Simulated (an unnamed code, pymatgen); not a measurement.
# From a powder pattern to the unit cell

Radiation: neutrons of λ = 1 Å. One phase. It contains Hg, W, I and O. Its calculated density is 7.47 g/cm³.

Calculated pattern (pymatgen): kinematic powder neutron diffraction, constant wavelength, bound coherent scattering lengths of natural elements, Lorentz factor 1/(sin² θ cos θ), nuclear scattering alone, no thermal factor. Listed are lines of intensity 2 or more between 2° and 25°.

```tsv
2θ (°)	I
5.714	43.2
10.368	11.2
11.021	5.0
11.442	69.3
12.617	33.1
14.185	37.6
16.646	49.4
17.905	38.7
18.169	6.8
18.644	34.4
19.428	40.7
20.702	82.6
22.145	3.2
22.390	16.5
22.480	5.3
22.999	48.5
23.024	47.5
23.440	100.0
23.643	13.8
24.892	19.3
```

**Task.** Index the lines, give the cell and say what the absences tell of the space group.

The lines index on monoclinic axes, where 1/d² = h²a*² + k²b*² + l²c*² + 2hl a*c* cos β*. Least squares over the listed lines gives a*² = 0.009221, b*² = 0.087643, c*² = 0.009936 and 2a*c* cos β* = 0.007082 Å⁻².

```
2θ (°)  1/d² obs     hkl  1/d² calc
 5.714   0.00994     001    0.00994
10.368   0.03266  2 0 -1    0.03265
11.021   0.03689     200    0.03688
11.442   0.03975     002    0.03974
12.617   0.04830  2 0 -2    0.04830
14.185   0.06098     201    0.06098
16.646   0.08381  2 0 -3    0.08382
17.905   0.09686     110    0.09686
18.169   0.09972  1 1 -1    0.09972
18.644   0.10495     202    0.10496
19.428   0.11388     111    0.11388
20.702   0.12914  4 0 -1    0.12914
22.145   0.14753     400    0.14753
22.390   0.15077     112    0.15077
22.480   0.15197  4 0 -3    0.15197
22.999   0.15898     004    0.15898
23.024   0.15932  3 1 -1    0.15932
23.440   0.16505  1 1 -3    0.16504
23.643   0.16788  3 1 -2    0.16788
24.892   0.18579     401    0.18580
```

Cell: a = 11.2093 Å, b = 3.3779 Å, c = 10.7982 Å, β = 111.71°; volume 379.9 Å³. Other choices of a and c in the same plane describe the same lattice.

All indices obey h+k=2n, so the lattice is C-centred (C). The space group sets no further condition on zones or rows. Absences alone leave C2, Cm and C2/m; intensities must choose among them.

The cell's mass is ρV/1.6605 = 1708 u, which 2 × HgW2I2O2 (854.08 u each) matches.

The structure behind the pattern is HgW2I2O2 in C2/m (no. 12):

| site | atom | x | y | z |
| --- | --- | --- | --- | --- |
| 2d | Hg | 0 | 1/2 | 1/2 |
| 4i | W | 0.6100 | 1/2 | 0.0228 |
| 4i | I | 0.3179 | 0 | 0.7539 |
| 4i | O | 0.1403 | 1/2 | 0.9475 |

A made-up structure: cell and coordinates come from a r2SCAN relaxation of a made-up starting structure.

Run times and hardware (HgW2I2O2), all on 4 threads of Intel Xeon Platinum 8581C at 2.10GHz (Emerald Rapids), shared host:

| program | run | level | atoms | k-mesh | cutoff | wall time |
| --- | --- | --- | --- | --- | --- | --- |
| pymatgen | neutron powder pattern | – | – | – | – | 1.4 s |
| unnamed code | cell relaxation | r2SCAN | 7 | 7×7×4 | 500 eV | 7.9 min |

[Logs are printed without paths, hosts, clocks, repeated set-up lines and the standing remarks that a program may print on its own settings, such as how far it seeks lower states.]

[A formula made up here can match a known compound.]
